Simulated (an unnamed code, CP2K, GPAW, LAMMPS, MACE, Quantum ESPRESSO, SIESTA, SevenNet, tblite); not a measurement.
# Quantum ESPRESSO on glassy 52SiO2-24B2O3-12Na2O-12CaO (mol %) (84 atoms): settings against a plane-wave reference, part 2 of 2

Aim: run glassy 52SiO2-24B2O3-12Na2O-12CaO (mol %) (84 atoms) in Quantum ESPRESSO and see how near its forces come to a plane-wave reference.

Program: Quantum ESPRESSO 7.5; the method stands at each step. Banners, paths, timers and routine set-up lines are dropped from the logs unmarked, and long logs keep their key lines alone; longer cuts are marked.

So far. Step 2 (PBE, sssp-1.3.0-efficiency, 60/480 Ry): Forces lie 2.8 % from the reference's.

## (3) PBE, sssp-1.3.0-efficiency, 30/240 Ry

Method: Kohn-Sham DFT, PBE, SSSP efficiency 1.3.0 pseudopotentials, plane waves.

File pw.in:

```
&control
  calculation = 'scf'
  pseudo_dir = './pseudo'
  outdir = './tmp'
  disk_io = 'none'
  tprnfor = .true.
  tstress = .true.
/
&system
  ibrav = 0
  nat = 84
  ntyp = 5
  ecutwfc = 30
  ecutrho = 240
  nosym = .true.
  occupations = 'smearing'
  smearing = 'fd'
  degauss = 0.003675
/
&electrons
  conv_thr = 4.2e-07
  electron_maxstep = 100
  mixing_beta = 0.4
  mixing_mode = 'plain'
  diagonalization = 'david'
/
ATOMIC_SPECIES
Si 28.085 Si.upf
B 10.810 B.upf
Na 22.990 Na.upf
Ca 40.078 Ca.upf
O 15.999 O.upf
CELL_PARAMETERS angstrom
9.90728 0.00000 0.00000
0.00000 9.90728 0.00000
0.00000 0.00000 9.90728
ATOMIC_POSITIONS crystal
[... 84 atom lines left out: the same atoms as in the first run ...]
K_POINTS gamma
```

The run is started by

```bash
OMP_NUM_THREADS=1 mpirun -np 2 pw.x -in pw.in > output.txt
```

The log of the run:

```text
[banner, memory and clock lines left out]
Program PWSCF
     gamma-point specific algorithms are used
     bravais-lattice index     =            0
     lattice parameter (alat)  =      18.7220  a.u.
     unit-cell volume          =    6562.3579 (a.u.)^3
     number of atoms/cell      =           84
     number of atomic types    =            5
     number of electrons       =       472.00
     number of Kohn-Sham states=          283
     kinetic-energy cutoff     =      30.0000  Ry
[... lines left out ...]
     scf convergence threshold =      4.2E-07
[... lines left out ...]
     number of k points=     1  Fermi-Dirac smearing, width (Ry)=  0.0037
[... lines left out ...]
     total energy              =   -3106.60827750 Ry
[... lines left out ...]
     total energy              =   -3109.88895194 Ry
[... lines left out ...]
     total energy              =   -3109.90612960 Ry
[... lines left out ...]
     total energy              =   -3109.92390741 Ry
[... lines left out ...]
     total energy              =   -3109.92390999 Ry
[... lines left out ...]
   -46.9038 -46.7998 -46.3894 -46.3520 -45.9961 -45.3717 -34.9204 -34.7649
   -34.4513 -18.8594 -18.8057 -18.7635 -18.7195 -18.7050 -18.6895 -18.6714
   -18.3436 -18.2918 -18.2589 -18.2331 -18.1743 -17.9092 -17.8289 -17.7448
[...]
11.5181  11.5626  11.7504  11.8253  11.9393  11.9849  12.0427  12.1041
    12.1699  12.2680  12.3462  12.4353  12.4893  12.5281  12.6208  12.6559
    12.7019  12.7706  12.7984
     the Fermi energy is     6.6591 ev
!    total energy              =   -3109.92391041 Ry
     estimated scf accuracy    <       0.00000016 Ry
     smearing contrib. (-TS)   =      -0.00000000 Ry
     internal energy E=F+TS    =   -3109.92391041 Ry
     The total energy is F=E-TS. E is the sum of the following terms:
     one-electron contribution =   -1385.73709378 Ry
     hartree contribution      =     938.07217933 Ry
     xc contribution           =    -617.22768301 Ry
     ewald contribution        =   -1569.70638550 Ry
     one-center paw contrib.   =    -475.32492743 Ry
     convergence has been achieved in  10 iterations
     Forces acting on atoms (cartesian axes, Ry/au):
     atom    1 type  1   force =    -0.03149152   -0.08006532    0.00527553
     atom    2 type  1   force =    -0.06703309    0.11385941    0.00091209
     atom    3 type  1   force =     0.00146368   -0.08852178    0.07704353
[...]
atom   83 type  5   force =     0.04639106    0.02920730    0.05694197
     atom   84 type  5   force =    -0.00293612   -0.02193543    0.05705264
     Total force =     0.715731     Total SCF correction =     0.000865
     Computing stress (Cartesian axis) and pressure
          total   stress  (Ry/bohr**3)                   (kbar)     P=     -363.63
  -0.00252353  -0.00006342  -0.00006376         -371.22       -9.33       -9.38
  -0.00006342  -0.00245860  -0.00010872           -9.33     -361.67      -15.99
  -0.00006376  -0.00010872  -0.00243352           -9.38      -15.99     -357.98
     Message from routine punch:
     Nothing written, as per user request (disk_io='none')
```

Compared with the plane-wave run:

```yaml
r_m_s_force_component: 1.159 eV/Å
r_m_s_difference_of_force_components: 86.34 meV/Å
longest_difference_of_force_vectors: 319.2 meV/Å
force_difference_over_r_m_s_force: 7.484 %
slope_of_forces_against_the_reference_s: 1.002
correlation_of_force_components: 0.9972
spacing_of_highest_filled_and_lowest_empty_level: 3.243 eV
gap_difference: -0.0426 eV
pressure: -36.36 GPa
pressure_difference: -37.39 GPa
energy_less_the_same_level_run_s: 516 meV/atom
r_m_s_force_difference_from_the_same_level_run: 60.73 meV/Å
```

This is a coarse setting, run to see what it loses.

Against the first run (2.8 %), the force difference from the reference is 7.5 %: the cutoff matters here.

The difference per atom is largest on O (0.17 eV/Å on average, against 0.036 on B).

## (4) Side by side

Differences are against the plane-wave reference, forces as r.m.s. over components; share is that over the reference's r.m.s. force, slope the least-squares factor from reference forces to these. Total energies of different programs have different zeros and aren't compared.

```
                                              run  Δ force, r.m.s. (meV/Å)  share (%)  slope  Δ pressure (GPa)  Δ gap (eV)  cores  CPU time  memory (GiB)
                                        reference                        -          -      -                 -           -      4      39 s           1.3
         QE PBE, sssp-1.3.0-efficiency, 60/480 Ry                     32.0       2.77  1.003           -0.0757      0.0049      4         -             -
QE PBE, sssp-1.3.0-efficiency, 30/240 Ry (coarse)                     86.3       7.48  1.002             -37.4     -0.0426      2         -             -
```

Rows marked coarse were listed beforehand as settings not expected to be converged; some can still land near the reference.

CPU time is summed over cores on a shared host, where runs went side by side, so it is rough. Memory under MPI is the largest rank's times the ranks.

Within one program, basis, potentials and functional, energies share a zero. Each run against its twin at the usual cutoff or grid and solver:

```
                                     run                              twin  Δ energy (meV/atom)  Δ force, r.m.s. (meV/Å)
QE PBE, sssp-1.3.0-efficiency, 30/240 Ry  sssp-1.3.0-efficiency, 60/480 Ry                  516                     60.7
```

## (5) Results

```
nearest in forces : QE PBE, sssp-1.3.0-efficiency, 60/480 Ry, 2.8 %
```

In words: PBE on plane waves or a grid with other potentials, cutoffs or grids, coarse settings apart, differs from the reference by 2.8 % (QE PBE, sssp-1.3.0-efficiency, 60/480 Ry) of the r.m.s. force; this holds the reference's own error, so differences of a few per cent don't tell which side is nearer the exact PBE result (QE's 60 Ry are 816 eV, against the reference's 420 eV). Runs with settings chosen to be coarse differ by 7.5 % (QE PBE, sssp-1.3.0-efficiency, 30/240 Ry), their programs' other errors included. At the same functional, gaps differ from the reference's 3.29 eV by between -0.04 and +0.00 eV. In pressure, QE PBE, sssp-1.3.0-efficiency, 30/240 Ry misses by -37.4 GPa, at the same functional; a cutoff this low leaves a large Pulay stress. The quench rate of 50 K/ps is many orders above laboratory rates, so the cell is likely richer in defects and strain than a real sample. The network of bonds at the start is that of the classical potential that made the cell, and needn't be the one that DFT or experiment would give. The electronic-structure runs sample only Γ, in a cell whose shortest periodic width is 10 Å.

[Also dropped from logs without a mark: logging warnings of Python, and SIESTA's first energy breakdown and zero terms.]

[Logs are printed without paths, hosts, clocks, repeated set-up lines and the standing remarks that a program may print on its own settings, such as how far it seeks lower states.]

[Hosts, paths, dates, database ids (printed as entryN), source tags and the programs' standing remarks are cut or masked in the printed files.]
